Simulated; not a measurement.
# Current across vacuum gaps: Ta(110) / 4.0 Å vacuum / Ta(110) and others

Wanted: the decay constant and apparent barrier from a series of gaps about Ta(110) / 4.0 Å vacuum / Ta(110).

Main program and level: unnamed code; plane-wave DFT, PBE, PAW files; density and current solved under bias between two reservoirs (Landauer), atoms on ideal sites.

## 1. The starting structure

The cell holds 22 atoms: 22 Ta. Its edges and angles: a = 2.860 Å, b = 2.860 Å, c = 64.705 Å, α = 90.0°, β = 90.0°, γ = 109.5°. It derives from Ta. Regions: left lead, 11 atoms (11 Ta); right lead, 11 atoms (11 Ta). Vacuum lies along c.

## 2. The sweep at 4.0 Å

The density is solved on a 7×7 mesh with one point along the slab's normal, since vacuum closes the cell; the transmission takes a finer 16×16 mesh, because tunnelling weighs small parts of the zone. The current is taken at 300 K, and the energy step of 0.036 eV resolves that Fermi function; the density is filled with the wider smearing of 0.1 eV, which the coarser mesh needs. The outer part of each lead acts as a reservoir.

The input, input.yaml:

```yaml
crystal:
  lattice:
    - [1.65128, -2.3352625713, 0.0]
    - [1.65128, 2.3352625713, 0.0]
    - [0.0, 0.0, 64.7052514255]
  atoms:
    - { symbol: Ta, position: [0.0, 0.0, 0.108182873] }
    - { symbol: Ta, position: [0.5, 0.5, 0.1442736465] }
    - { symbol: Ta, position: [0.0, 0.0, 0.18036442] }
    - { symbol: Ta, position: [0.5, 0.5, 0.2164551934] }
    - { symbol: Ta, position: [0.0, 0.0, 0.2525459669] }
    - { symbol: Ta, position: [0.5, 0.5, 0.2886367404] }
    - { symbol: Ta, position: [0.0, 0.0, 0.3247275138] }
    - { symbol: Ta, position: [0.5, 0.5, 0.3608182873] }
    - { symbol: Ta, position: [0.0, 0.0, 0.3969090608] }
    - { symbol: Ta, position: [0.5, 0.5, 0.4329998342] }
    - { symbol: Ta, position: [0.0, 0.0, 0.4690906077] }
    - { symbol: Ta, position: [0.0, 0.0, 0.5309093923] }
    - { symbol: Ta, position: [0.5, 0.5, 0.5670001658] }
    - { symbol: Ta, position: [0.0, 0.0, 0.6030909392] }
    - { symbol: Ta, position: [0.5, 0.5, 0.6391817127] }
    - { symbol: Ta, position: [0.0, 0.0, 0.6752724862] }
    - { symbol: Ta, position: [0.5, 0.5, 0.7113632596] }
    - { symbol: Ta, position: [0.0, 0.0, 0.7474540331] }
    - { symbol: Ta, position: [0.5, 0.5, 0.7835448066] }
    - { symbol: Ta, position: [0.0, 0.0, 0.81963558] }
    - { symbol: Ta, position: [0.5, 0.5, 0.8557263535] }
    - { symbol: Ta, position: [0.0, 0.0, 0.891817127] }
kpoints:
  mp_grid: { grid: [7, 7, 1] }
hamiltonian:
  xc: pbe
scf:
  occupations: { method: fermi_dirac, width: 0.1 }
  max_iter: 80
output:
  current_voltage:
    leads: [[4, 6], [15, 17]]
    bias: [0.4, 0.8]
    kmesh: [16, 16]
    de: 0.036
    electrode_ends: [10, 11]
  write_potential: true
  write_density: true
  volumetric_format: npy
  elf: true
```

Run with:

```sh
$ dft run input.yaml --threads 4 --pin off --max-ram 15360MiB --backend cpu --events-out ev --progress --plain --runs-dir out
```

Numbers of over 12 decimals in the logs are rounded to 6 here.

The program printed:

```text
Engine: dft, aarch64-unknown-linux-gnu
Pseudopotentials: kind: paw
Pseudopotential: Ta, paw, valence charge 13, recommended cutoff 420 eV (normal), Ta.paw
Functional definition: PBE
  parameter kappa = 0.804
  parameter beta = 0.066725
  exchange = pbe_x(kappa = kappa, mu = beta*pi^2/3)
  correlation = pbe_c(beta = beta)
Crystal: 22 atoms, lattice volume = 499.029 Å³
Basis set: ecut = 420 eV, 9783 PW (Γ)
Bands: 172, of which v1, the nominal top of the filled ones, is band 143 counted from 1 (142 counted from 0)
Symmetry: 8 space group operations
Space group: Cmmm (ITA 65), of the structure as read, at distance tolerance 7.9e-5 Å
k-points: 16 of 49
Non-local potential: Ta, projectors of the file, l = 0: 3, l = 1: 2, l = 2: 2, l = 3: 1
PAW form: soft (Blöchl's): semilocal exchange-correlation on the pseudo side does not see the compensation charge
PAW one-centre angular grid: Ta, 590 points (default); XC on 64 Gauss nodes
Initial density: superposition of atomic densities (neutral atoms: chi_scale 0, normalization atom), corrected by the library's trained network
Initial wavefunctions: pseudopotential atomic-orbital guess
Functional: x = pbe(κ = 0.804, μ = 0.219515), c = pbe(β = 0.066725)
SCF iter   1: F=—  HF=-218506.762177 eV  |F-HF|=—  |Δ(HF+E_count)|=         —  Δρ=1.47e-2  dr2=1.24e2  ethr=1.77e-3  ⟨swp⟩=8.1  Hψ=12563  notcnv=0  defer=27
preconditioner: auto → LDOS  [metal: Δε(μ)=0.011 eV  Ē_g=4.063 eV  σ=0.100 eV  W_gap=0.03  n_scr=118 (ndim 8)  ℏωp=17.4 eV  f_vac=0.159  D(μ)=24.59/eV (n_scr^D=270)  β→1.0]
SCF iter   2: F=—  HF=-218506.070393 eV  |F-HF|=—  |Δ(HF+E_count)|=   6.92e-1  Δρ=2.92e-3  dr2=3.22e0  ethr=1.77e-3  ⟨swp⟩=3.1  Hψ=3591  notcnv=0  defer=40
SCF iter   3: F=—  HF=-218506.062153 eV  |F-HF|=—  |Δ(HF+E_count)|=   8.24e-3  Δρ=6.17e-4  dr2=7.17e-3  ethr=1.13e-3  ⟨swp⟩=1.6  Hψ=2736  notcnv=0  defer=49
SCF iter   4: F=—  HF=-218506.062029 eV  |F-HF|=—  |Δ(HF+E_count)|=   1.24e-4  Δρ=1.77e-4  dr2=1.29e-3  ethr=2.51e-6  ⟨swp⟩=2.8  Hψ=4084  notcnv=0  defer=50
SCF iter   5: F=—  HF=-218506.062023 eV  |F-HF|=—  |Δ(HF+E_count)|=   6.54e-6  Δρ=6.00e-5  dr2=1.78e-4  ethr=4.50e-7  ⟨swp⟩=2.0  Hψ=3578  notcnv=0  defer=50
SCF iter   6: F=—  HF=-218506.062038 eV  |F-HF|=—  |Δ(HF+E_count)|=   1.51e-5  Δρ=2.06e-5  dr2=5.29e-6  ethr=6.23e-8  ⟨swp⟩=2.1  Hψ=3465  notcnv=0  defer=50
SCF iter   7: F=—  HF=-218506.061532 eV  |F-HF|=—  |Δ(HF+E_count)|=   5.06e-4  Δρ=4.75e-6  dr2=3.73e-7  ethr=1.85e-9  ⟨swp⟩=2.6  Hψ=4377  notcnv=0  defer=48
SCF iter   8: F=-218506.061532 eV  HF=-218506.061532 eV  |F-HF|=1.94e-8  |Δ(HF+E_count)|=   5.56e-8  Δρ=1.47e-6  dr2=3.82e-8  ethr=3.50e-11  ⟨swp⟩=16.4  Hψ=10135  notcnv=0
SCF 1 converged in 8 iterations: F = -218506.061532 eV  dr2 = 3.82e-8
  greatest PAW one-centre occupation: 0.999 electrons in one spin orbital (limit 2), on the Ta atom at site 18 (counted from 0), in its partial waves of l = 0
bias +0 V, iteration  1: dr2 2.95e-1 eV, mean Fermi level 13.9364 eV
bias +0 V, iteration  2: dr2 7.84e-4 eV, mean Fermi level 13.9371 eV
bias +0 V, iteration  3: dr2 2.25e-4 eV, mean Fermi level 13.9372 eV
bias +0 V, iteration  4: dr2 9.40e-6 eV, mean Fermi level 13.9374 eV
bias +0 V, iteration  5: dr2 1.13e-6 eV, mean Fermi level 13.9376 eV
bias +0 V, iteration  6: dr2 1.76e-7 eV, mean Fermi level 13.9376 eV
bias +0 V, iteration  7: dr2 1.67e-8 eV, mean Fermi level 13.9376 eV
bias +0.4 V, iteration  1: dr2 3.99e2 eV, mean Fermi level 13.9599 eV
bias +0.4 V, iteration  2: dr2 1.31e1 eV, mean Fermi level 13.9378 eV
bias +0.4 V, iteration  3: dr2 1.16e-1 eV, mean Fermi level 13.9371 eV
bias +0.4 V, iteration  4: dr2 2.39e-3 eV, mean Fermi level 13.9364 eV
bias +0.4 V, iteration  5: dr2 2.47e-4 eV, mean Fermi level 13.9365 eV
bias +0.4 V, iteration  6: dr2 9.72e-5 eV, mean Fermi level 13.9363 eV
bias +0.4 V, iteration  7: dr2 5.67e-6 eV, mean Fermi level 13.9363 eV
bias +0.4 V, iteration  8: dr2 9.27e-7 eV, mean Fermi level 13.9363 eV
bias +0.4 V, iteration  9: dr2 3.14e-8 eV, mean Fermi level 13.9363 eV
bias +0.8 V, iteration  1: dr2 1.75e0 eV, mean Fermi level 13.9356 eV
bias +0.8 V, iteration  2: dr2 2.74e-1 eV, mean Fermi level 13.9336 eV
bias +0.8 V, iteration  3: dr2 1.23e-2 eV, mean Fermi level 13.9337 eV
bias +0.8 V, iteration  4: dr2 3.88e-3 eV, mean Fermi level 13.9336 eV
bias +0.8 V, iteration  5: dr2 1.63e-4 eV, mean Fermi level 13.9335 eV
bias +0.8 V, iteration  6: dr2 9.29e-6 eV, mean Fermi level 13.9335 eV
bias +0.8 V, iteration  7: dr2 2.95e-6 eV, mean Fermi level 13.9335 eV
bias +0.8 V, iteration  8: dr2 2.13e-7 eV, mean Fermi level 13.9335 eV
bias +0.8 V, iteration  9: dr2 4.03e-8 eV, mean Fermi level 13.9335 eV
transmission: 296 of 2920 steps passed
transmission: 584 of 2920 steps passed
[...]
transmission: 2920 of 2920 steps passed
WARN: The output density's exchange-correlation potential varies sharply where the density is thin. Do not read a vacuum level from v_tot or v_xc, or from such a field of the output density. On a cell that repeats whose density bears no net charge and no dipole along the vacuum's axis use v_es (v_loc + v_h of the components); under efield.dipole_correction with no amplitude use v_es + v_field, which holds any externa [...]
SCF converged after 8 iterations
Free energy (F): -218506.061532 eV
Harris-Foulkes:  -218506.061532 eV  (|F-HF|=1.94e-8)
Internal energy: -218505.174821 eV  (E = F + TS)
E sigma→0 (E₀):  -218505.618176 eV
Entropy (-TS):   -0.886711 eV (-40.305 meV/atom)
Fermi energy:    13.930000 eV
--- Per-component energies (eV) ---
  E_band       = -3627.492277
  E_kinetic    = 8040.328856
  E_local      = -309375.270590  (includes V_loc(G=0)·N_el)
  E_nonlocal   = 327.125056
  E_hartree    = 152172.546200
  E_xc         = -4799.753881
  E_vxc        = -4480.603158  (∫ρ·V_xc dr)
  E_paw        = -184725.165987  (= ΣΔE_a)
  E_vpaw       = -2484.135398  (= ΣTr[D̂ρ^β])
  E_aug_tail   = 0.003345  (compensation charges beyond the density's cutoff)
  E_ewald      = 119855.012181
  E_smearing   = -0.886711  (= −TS)
  E_closure    = -0.000000  (closes the sum)
  Σ components = -218506.061532   (vs F -218506.061532, Δ=0.00e0)
--- Band table (eV; the first three rows and the last of 16) ---
  k-point 0: bands = [... 139 lower, 14.4117, 14.4569, 14.4610, 14.4806, 14.4815, 14.5070, 14.6081, 14.6082, ... 25 higher]
  k-point 1: bands = [... 139 lower, 13.9681, 13.9715, 14.1263, 14.1474, 14.1705, 14.2060, 14.2184, 14.2233, ... 25 higher]
  k-point 2: bands = [... 139 lower, 13.5268, 13.5278, 13.5634, 13.5660, 13.5959, 13.5970, 13.6594, 13.6616, ... 25 higher]
  k-point 15: bands = [... 139 lower, 14.6902, 14.9095, 15.1456, 15.1818, 15.3895, 15.3907, 15.7250, 15.8087, ... 25 higher]
--- Current–voltage curve ---
  leads      : [4, 6] from 7.00 to 30.35 and [15, 17] from 34.35 to 57.71 Å, reservoirs outside 21.86 and 42.84
  electrodes : end at 30.35 and 34.35 Å
  density    : 275 bands, filled at a thermal energy of 1.000e-1 eV; current at 300 K
  bias (V)   current (A)   every other point   every other energy   edges, levels   drop (V)   electrons moved   misfit (meV)   iterations
        +0      0.0000e0            0.0000e0             0.0000e0        0.0000e0     +0.000            0.00e0           51.3   7
      +0.4     1.3465e-5           1.5300e-5            1.3470e-5       8.4987e-8     +0.308           2.40e-4           66.9   9
      +0.8     1.8314e-5           2.0657e-5            1.8307e-5       3.7864e-7     +0.662           3.86e-3           82.1   9
  At 0 V the conductance is 3.8999e-5 S, 5.0567e14 S/m².
```

Wall time 17 min (4 threads of Arm Neoverse V1, shared host); peak memory 5 GiB; 56 min of CPU time.

In the SCF lines HF is the Harris–Foulkes energy and dr2 the Hartree energy of the density residual, in eV; the loop may stop once dr2 is under the threshold and the program's other checks hold. Hψ counts applications of the Hamiltonian.

This step gave:

```
free energy                               : -218506.0615 eV
energy at zero smearing                   : -218505.6182 eV
Fermi energy                              : 13.93 eV
conductance at 0 V                        : 5.06e14 S/m²
conductance at 0 V per cell               : 0.5033 G₀
current at 0.4 V                          : 1.35e-5 A
voltage drop at 0.4 V                     : 0.3079 V
current at 0.8 V                          : 1.83e-5 A
voltage drop at 0.8 V                     : 0.6625 V
cell area                                 : 7.712 Å²
I/V at the lowest positive bias, per cell : 0.4344 G₀
```

Cell area 7.712 Å². Current through one cell, I against bias:

| bias (V) | current through one cell, I (μA) |
| --- | --- |
| 0.000 | 0 |
| 0.400 | 13.5 |
| 0.800 | 18.3 |

Curves for up to five of the biases; the window between the two Fermi levels is ±V/2. The transmission per spin, zone mean by energy, zero at the mean Fermi level; read off at these points:

| energy (eV) | 0 V | 0.4 V | 0.8 V |
| --- | --- | --- | --- |
| -0.684 | - | - | 0.243 |
| -0.648 | - | - | 0.259 |
| -0.612 | - | - | 0.272 |
| -0.576 | - | - | 0.269 |
| -0.540 | - | - | 0.277 |
| -0.504 | - | - | 0.299 |
| -0.468 | - | 0.349 | 0.314 |
| -0.432 | - | 0.395 | 0.327 |
| -0.396 | - | 0.384 | 0.321 |
| -0.360 | - | 0.388 | 0.296 |
| -0.324 | - | 0.420 | 0.308 |
| -0.288 | 0.536 | 0.429 | 0.334 |
| -0.252 | 0.566 | 0.427 | 0.327 |
| -0.216 | 0.543 | 0.447 | 0.313 |
| -0.180 | 0.548 | 0.473 | 0.314 |
| -0.144 | 0.548 | 0.471 | 0.316 |
| -0.108 | 0.550 | 0.470 | 0.311 |
| -0.072 | 0.530 | 0.464 | 0.301 |
| -0.036 | 0.520 | 0.453 | 0.309 |
| 0.000 | 0.492 | 0.460 | 0.328 |
| 0.036 | 0.496 | 0.442 | 0.341 |
| 0.072 | 0.475 | 0.417 | 0.339 |
| 0.108 | 0.457 | 0.393 | 0.311 |
| 0.144 | 0.441 | 0.394 | 0.314 |
| 0.180 | 0.428 | 0.380 | 0.302 |
| 0.216 | 0.423 | 0.369 | 0.312 |
| 0.252 | 0.409 | 0.361 | 0.286 |
| 0.288 | 0.415 | 0.347 | 0.274 |
| 0.324 | - | 0.349 | 0.247 |
| 0.360 | - | 0.326 | 0.213 |
| 0.396 | - | 0.312 | 0.200 |
| 0.432 | - | 0.284 | 0.196 |
| 0.468 | - | 0.260 | 0.168 |
| 0.504 | - | - | 0.154 |
| 0.540 | - | - | 0.139 |
| 0.576 | - | - | 0.151 |
| 0.612 | - | - | 0.153 |
| 0.648 | - | - | 0.160 |
| 0.684 | - | - | 0.163 |

Table of open channels of the leads at 0 V, zone mean by energy, zero at the Fermi level:

| energy (eV) | channels left | channels right |
| --- | --- | --- |
| -0.288 | 2.05 | 2.05 |
| -0.252 | 2.14 | 2.14 |
| -0.216 | 2.04 | 2.04 |
| -0.180 | 1.97 | 1.97 |
| -0.144 | 2.00 | 2.00 |
| -0.108 | 2.00 | 2.00 |
| -0.072 | 1.92 | 1.92 |
| -0.036 | 1.86 | 1.86 |
| 0.000 | 1.71 | 1.71 |
| 0.036 | 1.68 | 1.68 |
| 0.072 | 1.63 | 1.63 |
| 0.108 | 1.62 | 1.62 |
| 0.144 | 1.52 | 1.52 |
| 0.180 | 1.52 | 1.52 |
| 0.216 | 1.44 | 1.44 |
| 0.252 | 1.38 | 1.38 |
| 0.288 | 1.40 | 1.40 |

The Hartree potential energy less that at 0 V, planar mean by z:

| z (Å) | 0.4 V (eV) | 0.8 V (eV) |
| --- | --- | --- |
| 0 | -0.0014 | -0.00311 |
| 2 | 0.0812 | 0.162 |
| 4 | 0.161 | 0.322 |
| 6 | 0.201 | 0.401 |
| 8 | 0.198 | 0.394 |
| 10 | 0.199 | 0.396 |
| 12 | 0.198 | 0.395 |
| 14 | 0.192 | 0.387 |
| 16 | 0.185 | 0.377 |
| 18 | 0.167 | 0.351 |
| 20 | 0.151 | 0.325 |
| 22 | 0.146 | 0.316 |
| 24 | 0.146 | 0.313 |
| 26 | 0.142 | 0.299 |
| 28 | 0.133 | 0.294 |
| 30 | 0.109 | 0.235 |
| 32 | 0.00622 | 0.0580 |
| 34 | -0.0341 | -0.0750 |
| 36 | -0.136 | -0.286 |
| 38 | -0.147 | -0.323 |
| 40 | -0.153 | -0.329 |
| 42 | -0.151 | -0.331 |
| 44 | -0.165 | -0.353 |
| 46 | -0.169 | -0.361 |
| 48 | -0.184 | -0.381 |
| 50 | -0.188 | -0.385 |
| 52 | -0.198 | -0.400 |
| 54 | -0.201 | -0.403 |
| 56 | -0.200 | -0.403 |
| 58 | -0.201 | -0.404 |
| 60 | -0.188 | -0.377 |
| 62 | -0.113 | -0.227 |
| 64 | -0.0305 | -0.0614 |

Valence density in the ca plane at fractional y = 0.000, with atoms of Ta within 0.2 Å of it. It is the smooth field of the valence electrons, not physical close to the nuclei.

Values in e/Å³, 5 rows by 16 columns, each cell a mean:
```
0.3 2.9 2.4 0.3 0.2 0.6 3.8 1.2 0.2 0.3 1.6 3.6 0.3 0.0 0.0 0.0
0.3 0.7 0.6 0.3 0.3 0.3 0.9 0.4 0.3 0.3 0.4 0.8 0.1 0.0 0.0 0.0
0.2 0.3 0.3 0.3 0.3 0.2 0.3 0.3 0.3 0.3 0.3 0.3 0.1 0.0 0.0 0.0
0.3 1.3 1.1 0.3 0.3 0.3 1.8 0.5 0.3 0.3 0.7 1.7 0.2 0.0 0.0 0.0
0.3 3.2 2.8 0.3 0.2 0.8 4.1 1.6 0.2 0.3 1.9 3.9 0.4 0.0 0.0 0.0
```
Columns run along c (16.0 Å, from fractional 0.72 to 0.97 of the cell), rows up along a (2.9 Å). Atoms in or near the plane, at fractional coordinates: Ta at (0.75, 0.00), Ta at (0.82, 0.00), Ta at (0.89, 0.00).

ELF in the ca plane at fractional y = 0.000, with atoms of Ta within 0.2 Å of it. It is the smooth field of the valence electrons, not physical close to the nuclei.

Ten even steps from '0' (0.00) to '9' (0.71), each cell a mean:
```
64387596366556449659636656754965961110000000
65358973365456535997346545653699731111000000
56534433565446643443366544664345323321000000
57754346765445765334676544576544455432100000
56643334665445653333576544565444344432100000
56336753465446533775356544663477522221000000
65379895366456438989436545753888941111000000
64495187356566449428736656755932971110000000
```
Columns run along c (16.0 Å, from fractional 0.72 to 0.97 of the cell), rows up along a (2.9 Å). Atoms in or near the plane, at fractional coordinates: Ta at (0.75, 0.00), Ta at (0.82, 0.00), Ta at (0.89, 0.00).

Electrostatic potential energy in the ca plane at fractional y = 0.000, with atoms of Ta within 0.2 Å of it. With pseudopotentials it is smooth inside the atoms' cores, unlike the true potential.

Values in eV, 5 rows by 16 columns, each cell a mean:
```
 12 -31 -24  14  15   4 -42  -6  15  15 -11 -40   6  18  19  19
 14   2   4  14  13  13  -2  10  13  14   8  -2  13  18  19  19
 15  11  12  14  12  15  10  14  13  13  14  10  16  18  19  19
 14  -8  -4  14  13  10 -14   5  14  14   3 -13  11  18  19  19
 11 -38 -30  13  15   2 -51 -10  15  15 -16 -48   4  18  19  19
```
Columns run along c (16.0 Å, from fractional 0.72 to 0.97 of the cell; values clipped at the 3rd and 97th percentile), rows up along a (2.9 Å). Atoms in or near the plane, at fractional coordinates: Ta at (0.75, 0.00), Ta at (0.82, 0.00), Ta at (0.89, 0.00).

I/V at 0.4 V is 0.4344 G0 per cell.

By hand: at 0.8 V the transmission averages 0.301 per spin between −V/2 and V/2, so I ≈ G0 T V = 7.748×10⁻⁵ S × 0.301 × 0.8 V = 1.9e-5 A, against 1.8e-5 A from the program's sum.

(Part 1 of 2 ends here.)

[Logs are printed without paths, hosts, clocks, repeated set-up lines and the standing remarks that a program may print on its own settings, such as how far it seeks lower states.]

[Hosts, paths, dates, database ids (printed as entryN), source tags and the programs' standing remarks are cut or masked in the printed files.]
